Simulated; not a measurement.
**The 1T-PtSSe monolayer under a gate**

Aim: charge, voltage and capacitance of the 1T-PtSSe monolayer in a field-effect set-up.

Main program and level: unnamed code; plane-wave DFT, PBE-D3(BJ), built-in PAW.

## (1) The structure

The cell holds 3 atoms: 1 Se, 1 Pt and 1 S. Its edges and angles: a = 3.660 Å, b = 3.660 Å, c = 35.222 Å, α = 90.0°, β = 90.0°, γ = 120.0°. Vacuum lies along c.

## (2) Relaxing the slab

The starting cell is a guess, so the in-plane lattice and the atoms are relaxed first, with the slab cut off from its images along the normal.

File input.yaml:

```yaml
crystal:
  lattice:
    - [3.66, 0.0, 0.0]
    - [-1.83, 3.1696529779, 0.0]
    - [0.0, 0.0, 35.2224076465]
  atoms:
    - { symbol: Se, position: [0.6666666667, 0.3333333333, 0.4698713434] }
    - { symbol: Pt, position: [0.0, 0.0, 0.5047349583] }
    - { symbol: S, position: [0.3333333333, 0.6666666667, 0.5301286566] }
  periodic: [true, true, false]
kpoints:
  mp_grid: { grid: [12, 12, 1] }
hamiltonian:
  xc: pbe
  dispersion: d3bj
scf:
  occupations: { method: fermi_dirac, width: 0.05 }
  convergence: { dr2_threshold: 1.0e-09 }
relax:
  f_tol: 0.004
  max_steps: 90
  cell: {}
output:
  write_potential: true
  write_density: true
  volumetric_format: npy
```

Run with:

```console
dft run input.yaml --threads 4 --pin off --max-ram 8192MiB --backend cpu --events-out ev --progress --plain --runs-dir out
```

Numbers of over 12 decimals in the logs are rounded to 6 here.

What it wrote:

```text
Warning: relax.cell: scf.convergence.dr2_threshold = 1e-9 eV is looser than the 2.041472275e-10 eV advised for a relaxation that steers and ends on the stress (1e-10 eV for each atom of the cell: 3, times the square of relax.cell.stress_2d_tol = 0.05 N/m over 12.1 Å (the atoms' height at the walk's start and 5 Å past either face), 4.125e-2 GPa, over a crystal's default 0.05). What an SCF threshold leaves in a stress goes as its square root, and in the free energy as the threshold itself, and one threshold admits the most on a small cell: [figures from the program's tests cut] Set scf.convergence.dr2_threshold to 2.041472275e-10 eV or tighter. [rest of the remark cut]
Engine: dft, aarch64-unknown-linux-gnu
Pseudopotentials: kind: paw
Pseudopotential: Se, paw, valence charge 16, recommended cutoff 420 eV (normal), Se.paw
Pseudopotential: Pt, paw, valence charge 18, recommended cutoff 420 eV (normal), Pt.paw
Pseudopotential: S, paw, valence charge 6, recommended cutoff 420 eV (normal), S.paw
Functional definition: PBE
  parameter kappa = 0.804
  parameter beta = 0.066725
  exchange = pbe_x(kappa = kappa, mu = beta*pi^2/3)
  correlation = pbe_c(beta = beta)
Crystal: 3 atoms, lattice volume = 408.613 Å³
Basis set: ecut = 420 eV, 7905 PW (Γ), exchange–correlation on 50×50×480 points (8 copies of the dense FFT grid, shifted against one another)
Bands: 24, of which v1, the nominal top of the filled ones, is band 20 counted from 1 (19 counted from 0)
Symmetry: 6 space group operations
Space group: P3m1 (ITA 156), of the structure as read, at distance tolerance 7.4e-5 Å
k-points: 19 of 144 (time reversal used)
Non-local potential: Se, projectors of the file, l = 0: 2, l = 1: 2, l = 2: 3, l = 3: 1
Non-local potential: Pt, projectors of the file, l = 0: 3, l = 1: 2, l = 2: 2, l = 3: 1
Non-local potential: S, projectors of the file, l = 0: 2, l = 1: 2, l = 2: 2
PAW form: soft (Blöchl's): semilocal exchange-correlation on the pseudo side does not see the compensation charge
PAW one-centre angular grid: Se, 590 points (default); XC on 64 Gauss nodes
PAW one-centre angular grid: Pt, 590 points (default); XC on 64 Gauss nodes
PAW one-centre angular grid: S, 110 points (default); XC on 64 Gauss nodes
Initial density: superposition of atomic densities (neutral atoms: chi_scale 0, normalization atom), corrected by the library's trained network
Initial wavefunctions: pseudopotential atomic-orbital guess
Functional: x = pbe(κ = 0.804, μ = 0.219515), c = pbe(β = 0.066725)
SCF iter   1: F=—  HF=-18895.484884 eV  |F-HF|=—  |Δ(HF+E_count)|=         —  Δρ=1.95e-3  dr2=2.99e-2  ethr=1.77e-3  ⟨swp⟩=14.8  Hψ=3785  notcnv=0
preconditioner: auto → Resta (q_TF=auto, 1.852 Å⁻¹)  ε∞=1.8  [insulator: Δε(μ)=1.067 eV  Ē_g=9.689 eV  σ=0.050 eV  W_gap=1.00  n_scr=20 (ndim 8)  ℏωp=8.6 eV  f_vac=0.830  D(μ)=0.00/eV (n_scr^D=0)  ε∞_Penn≈1.8  vacuum switching on, ρ_ref=6.8e-3 e/Å³]
SCF iter   2: F=—  HF=-18895.482451 eV  |F-HF|=—  |Δ(HF+E_count)|=   2.43e-3  Δρ=1.32e-3  dr2=3.08e-2  ethr=7.46e-5  ⟨swp⟩=4.0  Hψ=1167  notcnv=0
SCF iter   3: F=—  HF=-18895.480631 eV  |F-HF|=—  |Δ(HF+E_count)|=   1.82e-3  Δρ=7.62e-4  dr2=1.35e-2  ethr=7.46e-5  ⟨swp⟩=3.5  Hψ=855  notcnv=0
SCF iter   4: F=—  HF=-18895.479569 eV  |F-HF|=—  |Δ(HF+E_count)|=   1.06e-3  Δρ=4.01e-4  dr2=2.51e-3  ethr=3.37e-5  ⟨swp⟩=2.4  Hψ=595  notcnv=0
SCF iter   5: F=—  HF=-18895.479430 eV  |F-HF|=—  |Δ(HF+E_count)|=   1.39e-4  Δρ=1.28e-4  dr2=8.20e-5  ethr=6.27e-6  ⟨swp⟩=3.0  Hψ=727  notcnv=0
SCF iter   6: F=—  HF=-18895.479463 eV  |F-HF|=—  |Δ(HF+E_count)|=   3.34e-5  Δρ=3.96e-5  dr2=3.82e-6  ethr=2.05e-7  ⟨swp⟩=3.3  Hψ=1003  notcnv=0
SCF iter   7: F=—  HF=-18895.479529 eV  |F-HF|=—  |Δ(HF+E_count)|=   6.59e-5  Δρ=1.16e-5  dr2=6.26e-7  ethr=9.55e-9  ⟨swp⟩=3.1  Hψ=998  notcnv=0
SCF iter   8: F=—  HF=-18895.479530 eV  |F-HF|=—  |Δ(HF+E_count)|=   3.76e-7  Δρ=2.87e-6  dr2=5.54e-8  ethr=1.57e-9  ⟨swp⟩=3.3  Hψ=980  notcnv=0
SCF iter   9: F=—  HF=-18895.479530 eV  |F-HF|=—  |Δ(HF+E_count)|=   2.94e-8  Δρ=8.56e-7  dr2=2.75e-9  ethr=1.39e-10  ⟨swp⟩=3.6  Hψ=951  notcnv=0
SCF iter  10: F=-18895.479530 eV  HF=-18895.479530 eV  |F-HF|=2.12e-9  |Δ(HF+E_count)|=   8.73e-9  Δρ=2.21e-7  dr2=2.21e-10  ethr=2.50e-12  ⟨swp⟩=12.7  Hψ=3701  notcnv=0
SCF 1 converged in 10 iterations: F = -18895.479530 eV  dr2 = 2.21e-10
  greatest PAW one-centre occupation: 1.000 electrons in one spin orbital (limit 2), on the Pt atom at site 1 (counted from 0), in its partial waves of l = 0
relax step   1: F+E_penalty+E_count = -18895.47952964 eV  Δ(F+E_penalty+E_count) = +0.000e0 eV  max|allowed force component| = 3.563e0 eV/Å  Δτ_max = 0.0000 Å  P = +7.916 N/m  Ω = 408.613 Å³  fix = [c, alpha, beta]  reactions: c +0.000 N/m  (10 SCF iters, accepted)
Crystal: 3 atoms, lattice volume = 410.883 Å³
Basis set: ecut = 420 eV, 8013 PW (Γ), exchange–correlation on 50×50×480 points (8 copies of the dense FFT grid, shifted against one another)
Initial density: handed on by an earlier stage of this run
Initial wavefunctions: those handed on with the density
iter 1 solved again at ethr=2.41e-4 eV; its pass at ethr=3.10e-3 eV (dr2=9.65e-2 eV) is discarded
SCF iter   1: F=—  HF=-18896.097173 eV  |F-HF|=—  |Δ(HF+E_count)|=         —  Δρ=6.48e-3  dr2=9.77e-2  ethr=2.41e-4  ⟨swp⟩=2.4  Hψ=3466  notcnv=0
preconditioner: auto → Resta (q_TF=auto, 1.850 Å⁻¹)  ε∞=1.9  [insulator: Δε(μ)=1.368 eV  Ē_g=9.029 eV  σ=0.050 eV  W_gap=1.00  n_scr=20 (ndim 8)  ℏωp=8.6 eV  f_vac=0.821  D(μ)=0.00/eV (n_scr^D=0)  ε∞_Penn≈1.9  vacuum switching on, ρ_ref=5.9e-3 e/Å³]
SCF iter   2: F=—  HF=-18896.094687 eV  |F-HF|=—  |Δ(HF+E_count)|=   2.49e-3  Δρ=3.87e-3  dr2=1.62e-1  ethr=2.41e-4  ⟨swp⟩=3.9  Hψ=974  notcnv=0
SCF iter   3: F=—  HF=-18896.088255 eV  |F-HF|=—  |Δ(HF+E_count)|=   6.43e-3  Δρ=2.84e-3  dr2=9.66e-2  ethr=2.41e-4  ⟨swp⟩=4.4  Hψ=969  notcnv=0
SCF iter   4: F=—  HF=-18896.081227 eV  |F-HF|=—  |Δ(HF+E_count)|=   7.03e-3  Δρ=1.36e-3  dr2=1.25e-2  ethr=2.41e-4  ⟨swp⟩=2.7  Hψ=785  notcnv=0
SCF iter   5: F=—  HF=-18896.080474 eV  |F-HF|=—  |Δ(HF+E_count)|=   7.53e-4  Δρ=5.00e-4  dr2=6.91e-4  ethr=3.13e-5  ⟨swp⟩=2.3  Hψ=689  notcnv=0
SCF iter   6: F=—  HF=-18896.080612 eV  |F-HF|=—  |Δ(HF+E_count)|=   1.38e-4  Δρ=2.34e-4  dr2=3.59e-4  ethr=1.73e-6  ⟨swp⟩=2.8  Hψ=936  notcnv=0
SCF iter   7: F=—  HF=-18896.080556 eV  |F-HF|=—  |Δ(HF+E_count)|=   5.63e-5  Δρ=7.04e-5  dr2=2.56e-5  ethr=8.96e-7  ⟨swp⟩=2.5  Hψ=679  notcnv=0
SCF iter   8: F=—  HF=-18896.080520 eV  |F-HF|=—  |Δ(HF+E_count)|=   3.59e-5  Δρ=2.73e-5  dr2=3.99e-6  ethr=6.40e-8  ⟨swp⟩=3.0  Hψ=1014  notcnv=0
[...]
SCF iter   2: F=—  HF=-18896.107474 eV  |F-HF|=—  |Δ(HF+E_count)|=   8.34e-4  Δρ=1.02e-3  dr2=2.23e-3  ethr=1.57e-5  ⟨swp⟩=2.5  Hψ=662  notcnv=0
SCF iter   3: F=—  HF=-18896.107856 eV  |F-HF|=—  |Δ(HF+E_count)|=   3.82e-4  Δρ=6.58e-4  dr2=6.27e-3  ethr=5.58e-6  ⟨swp⟩=3.1  Hψ=868  notcnv=0  recentre
SCF iter   4: F=—  HF=-18896.107475 eV  |F-HF|=—  |Δ(HF+E_count)|=   3.81e-4  Δρ=3.00e-4  dr2=1.90e-3  ethr=5.58e-6  ⟨swp⟩=2.6  Hψ=650  notcnv=0
SCF iter   5: F=—  HF=-18896.107310 eV  |F-HF|=—  |Δ(HF+E_count)|=   1.65e-4  Δρ=9.25e-5  dr2=2.01e-5  ethr=4.76e-6  ⟨swp⟩=1.8  Hψ=539  notcnv=0
SCF iter   6: F=—  HF=-18896.107376 eV  |F-HF|=—  |Δ(HF+E_count)|=   6.61e-5  Δρ=3.80e-5  dr2=1.18e-5  ethr=5.03e-8  ⟨swp⟩=3.4  Hψ=999  notcnv=0
SCF iter   7: F=—  HF=-18896.107371 eV  |F-HF|=—  |Δ(HF+E_count)|=   5.28e-6  Δρ=7.66e-6  dr2=2.55e-7  ethr=2.94e-8  ⟨swp⟩=3.1  Hψ=771  notcnv=0
SCF iter   8: F=—  HF=-18896.107434 eV  |F-HF|=—  |Δ(HF+E_count)|=   6.27e-5  Δρ=3.28e-6  dr2=5.89e-8  ethr=6.36e-10  ⟨swp⟩=3.2  Hψ=941  notcnv=0
SCF iter   9: F=—  HF=-18896.107434 eV  |F-HF|=—  |Δ(HF+E_count)|=   1.38e-8  Δρ=6.40e-7  dr2=3.94e-9  ethr=1.47e-10  ⟨swp⟩=2.9  Hψ=888  notcnv=0
SCF iter  10: F=-18896.107434 eV  HF=-18896.107434 eV  |F-HF|=7.64e-10  |Δ(HF+E_count)|=  8.00e-10  Δρ=1.88e-7  dr2=2.05e-10  ethr=2.50e-12  ⟨swp⟩=11.8  Hψ=3567  notcnv=0
SCF 3 converged in 10 iterations: F = -18896.107434 eV  dr2 = 2.05e-10
relax step   3: F+E_penalty+E_count = -18896.10743376 eV  Δ(F+E_penalty+E_count) = -2.685e-2 eV  max|allowed force component| = 6.083e-2 eV/Å  Δτ_max = 0.0602 Å  P = -0.394 N/m  Ω = 402.404 Å³  energy of the carried Pulay correction = +2.112e-4 eV  fix = [c, alpha, beta]  reactions: c -0.000 N/m  (10 SCF iters, accepted)
[...]
relax step   4: F+E_penalty+E_count = -18896.10813755 eV  Δ(F+E_penalty+E_count) = -7.038e-4 eV  max|allowed force component| = 1.831e-2 eV/Å  Δτ_max = 0.0029 Å  P = -0.123 N/m  Ω = 400.778 Å³  energy of the carried Pulay correction = +2.671e-4 eV  fix = [c, alpha, beta]  reactions: c -0.000 N/m  (8 SCF iters, accepted)
[...]
relax step   5: F+E_penalty+E_count = -18896.10821962 eV  Δ(F+E_penalty+E_count) = -8.207e-5 eV  max|allowed force component| = 2.824e-3 eV/Å  Δτ_max = 0.0000 Å  P = -0.001 N/m  Ω = 400.216 Å³  energy of the carried Pulay correction = +2.864e-4 eV  fix = [c, alpha, beta]  reactions: c -0.000 N/m  (8 SCF iters, accepted)
Initial wavefunctions: pseudopotential atomic-orbital guess (no wavefunctions were taken with the density)
iter 1 solved again at ethr=6.47e-7 eV; its pass at ethr=3.10e-3 eV (dr2=2.59e-4 eV) is discarded
SCF iter   1: F=—  HF=-18896.107850 eV  |F-HF|=—  |Δ(HF+E_count)|=         —  Δρ=1.44e-5  dr2=1.41e-7  ethr=6.47e-7  ⟨swp⟩=5.2  Hψ=5184  notcnv=0
eigensolver tolerance schedule: the retry pair's looser diagonalisation over-reported the residual by 1837.90 of it (diagonalisation noise at 0.62 of the residual, at the tolerance the schedule requests for it); recorded, not acted on — ethr = c·dr2/N_el stays at c = 1.0e-1
preconditioner: auto → Resta (q_TF=auto, 1.859 Å⁻¹)  ε∞=1.9  [insulator: Δε(μ)=1.552 eV  Ē_g=8.991 eV  σ=0.050 eV  W_gap=1.00  n_scr=20 (ndim 8)  ℏωp=8.7 eV  f_vac=0.819  D(μ)=0.00/eV (n_scr^D=0)  ε∞_Penn≈1.9  vacuum switching on, ρ_ref=5.9e-3 e/Å³]
SCF iter   2: F=—  HF=-18896.107981 eV  |F-HF|=—  |Δ(HF+E_count)|=   1.31e-4  Δρ=7.49e-6  dr2=3.67e-8  ethr=3.52e-10  ⟨swp⟩=5.0  Hψ=1587  notcnv=0
SCF iter   3: F=—  HF=-18896.107981 eV  |F-HF|=—  |Δ(HF+E_count)|=   2.43e-8  Δρ=1.97e-6  dr2=5.60e-8  ethr=9.18e-11  ⟨swp⟩=2.8  Hψ=913  notcnv=0
SCF iter   4: F=—  HF=-18896.107981 eV  |F-HF|=—  |Δ(HF+E_count)|=  9.64e-10  Δρ=1.26e-6  dr2=4.95e-8  ethr=9.18e-11  ⟨swp⟩=2.8  Hψ=735  notcnv=0
SCF iter   5: F=—  HF=-18896.107981 eV  |F-HF|=—  |Δ(HF+E_count)|=   3.07e-9  Δρ=6.59e-7  dr2=6.87e-9  ethr=9.18e-11  ⟨swp⟩=1.6  Hψ=549  notcnv=0
SCF iter   6: F=-18896.107981 eV  HF=-18896.107981 eV  |F-HF|=3.78e-10  |Δ(HF+E_count)|=  4.22e-10  Δρ=2.53e-7  dr2=3.25e-10  ethr=2.50e-12  ⟨swp⟩=13.8  Hψ=3954  notcnv=0
SCF 6 converged in 6 iterations: F = -18896.107981 eV  dr2 = 3.25e-10
relax step   6: F+E_penalty+E_count = -18896.10798100 eV  Δ(F+E_penalty+E_count) = +2.386e-4 eV  max|allowed force component| = 2.794e-3 eV/Å  Δτ_max = 0.0000 Å  P = -0.004 N/m  Ω = 400.216 Å³  fix = [c, alpha, beta]  reactions: c -0.000 N/m  stress off target by 3.97e-3 N/m on what of the cell is left free  SCF on the basis re-selected at this cell (its energy is not comparable with the rows above)  (6 SCF iters)
basis re-selected at this cell: Δ(F+E_penalty+E_count) = +2.386e-4 eV, ΔP = -0.003 N/m vs the last step (what re-selecting the basis moved, of the pressure what is left beyond the Pulay correction that the steps carried, after the strain that the cell walked since its last selection, with what the two solves' SCF thresholds leave and, on support functions, any second-order correction that the steps lacked; it is no m [...]
WARN: The output density's exchange-correlation potential varies sharply where the density is thin. Do not read a vacuum level from v_tot or v_xc, or from such a field of the output density. On a cell that repeats whose density bears no net charge and no dipole along the vacuum's axis use v_es (v_loc + v_h of the components); under efield.dipole_correction with no amplitude use v_es + v_field, which holds any externa [...]
SCF converged after 6 iterations
Free energy (F): -18896.107981 eV
Harris-Foulkes:  -18896.107981 eV  (|F-HF|=3.78e-10)
Internal energy: -18896.107981 eV  (E = F + TS)
E sigma→0 (E₀):  -18896.107981 eV
Entropy (-TS):   -0.000000 eV (-0.000 meV/atom)
Fermi energy:    -5.167530 eV
--- Per-component energies (eV) ---
  E_band       = -1330.008090
  E_kinetic    = 861.360765
  E_local      = -101683.950125  (includes V_loc(G=0)·N_el)
  E_nonlocal   = -367.983482
  E_hartree    = 50211.756917
  E_xc         = -462.671895
  E_vxc        = -487.865354  (∫ρ·V_xc dr)
  E_paw        = -11965.659100  (= ΣΔE_a)
  E_vpaw       = -75.084795  (= ΣTr[D̂ρ^β])
  E_aug_tail   = -0.000391  (compensation charges beyond the density's cutoff)
  E_ewald      = 44511.901902
  E_disp       = -0.862572  (pairwise vdW)
  E_smearing   = -0.000000  (= −TS)
  E_closure    = 0.000000  (closes the sum)
  Σ components = -18896.107981   (vs F -18896.107981, Δ=0.00e0)
--- Forces (eV/Å), atoms counted from 1 ---
  atom   1  Se     0.00000000     0.00000000    -0.00128800
  atom   2  Pt    -0.00000000    -0.00000000     0.00279371
  atom   3  S     -0.00000000    -0.00000000    -0.00150554
  max |Σ_I F_I| component: 1.70e-7 eV/Å
--- 2D stress c σ (N/m, compression-positive) ---
       -0.003966      -0.000000      -0.000000
       -0.000000      -0.003966      -0.000000
       -0.000000      -0.000000      -0.000000
  P = ½ c Tr σ = -0.0040 N/m
--- Band table (eV; the first three rows and the last of 19) ---
  k-point 0: bands = [... 16 lower, -7.1983, -6.5768, -6.0826, -6.0826, -2.8811, -2.8811, -1.2028, -0.3590]
  k-point 1: bands = [... 16 lower, -7.4075, -6.5697, -6.0610, -6.0114, -3.3516, -2.9983, -1.0033, -0.1930]
  k-point 2: bands = [... 16 lower, -7.8625, -6.4193, -6.0892, -5.9833, -4.1508, -3.2149, -0.5559, 0.1989]
  k-point 18: bands = [... 16 lower, -8.6358, -8.1490, -6.9693, -6.7056, -4.2887, -3.7910, 0.3960, 2.4205]
  the weakly bound empty levels are not read free of the cell's end (no_gap_told)
--- Relaxed structure (5 steps of the walk, 5 accepted, 1 SCFs on fresh bases) ---
  F+E_penalty+E_count = -18896.10798100 eV   max|allowed force component| = 2.794e-3 eV/Å   (the final SCF, on the basis selected at the relaxed cell)
  cell:  # Å, volume = 400.2163 Å³
    - [3.622201, 0, 0]
    - [-1.811100, 3.136918, 0]
    - [0, 0, 35.2224076465]
  atoms:
    - { symbol: Se, position: [0.666667, 0.333333, 0.464428] }
    - { symbol: Pt, position: [-2.7041223630296896e-18, -7.726063894370511e-19, 0.502856] }
    - { symbol: S, position: [0.333333, 0.666667, 0.537451] }
```

Elapsed: 32 s, on 4 threads of Arm Neoverse V1, shared host; peak memory 0.75 GiB; 2.1 min of CPU time.

Relaxation path:

| step | energy less that of the first step (eV) | largest force component (eV/Å) | volume (Å³) |
| --- | --- | --- | --- |
| 1 | 0.0000 | 3.5628 | 408.61 |
| 2 | -0.6011 | 0.5601 | 410.88 |
| 3 | -0.6279 | 0.0608 | 402.40 |
| 4 | -0.6286 | 0.0183 | 400.78 |
| 5 | -0.6287 | 0.0028 | 400.22 |
| 6* | -0.6285 | 0.0028 | 400.22 |

Relaxation steps marked * repeat the geometry before them on a plane-wave basis chosen anew for their cell, so energy and pressure can jump there.

The run keeps the 6 symmetry operations that it works with, so distortions that break them were not tested.

| cell as run | before | after | change |
| --- | --- | --- | --- |
| a (Å) | 3.660 | 3.622 | -1.0 % |
| b (Å) | 3.660 | 3.622 | -1.0 % |

The atoms that moved most (Å, along periodic axes as changes of fractional coordinates times the final cell, across vacuum about the mean position):

| atom | dx | dy | dz | length |
| --- | --- | --- | --- | --- |
| S3 | 0.000 | 0.000 | 0.258 | 0.258 |
| Se1 | 0.000 | 0.000 | -0.192 | 0.192 |
| Pt2 | 0.000 | 0.000 | -0.066 | 0.066 |

The relaxed structure:

```xyz
3
Lattice="3.6222 0.0000 0.0000 -1.8111 3.1369 0.0000 0.0000 0.0000 35.2224" Properties=species:S:1:pos:R:3
Se    1.8111    1.0456   16.3583
Pt    0.0000    0.0000   17.7118
S     0.0000    2.0913   18.9303
```

The lattice constant a goes from 3.660 to 3.622 Å.

(Part 1 of 3 ends here.)

[Logs are printed without paths, hosts, clocks, repeated set-up lines and the standing remarks that a program may print on its own settings, such as how far it seeks lower states.]

[Hosts, paths, dates, database ids (printed as entryN), source tags and the programs' standing remarks are cut or masked in the printed files.]

[Maps of the electrostatic potential energy from the program leave out the sawtooth potential of an applied field or a dipole correction, so their vacuum need not be flat; planar profiles and work functions include it.]
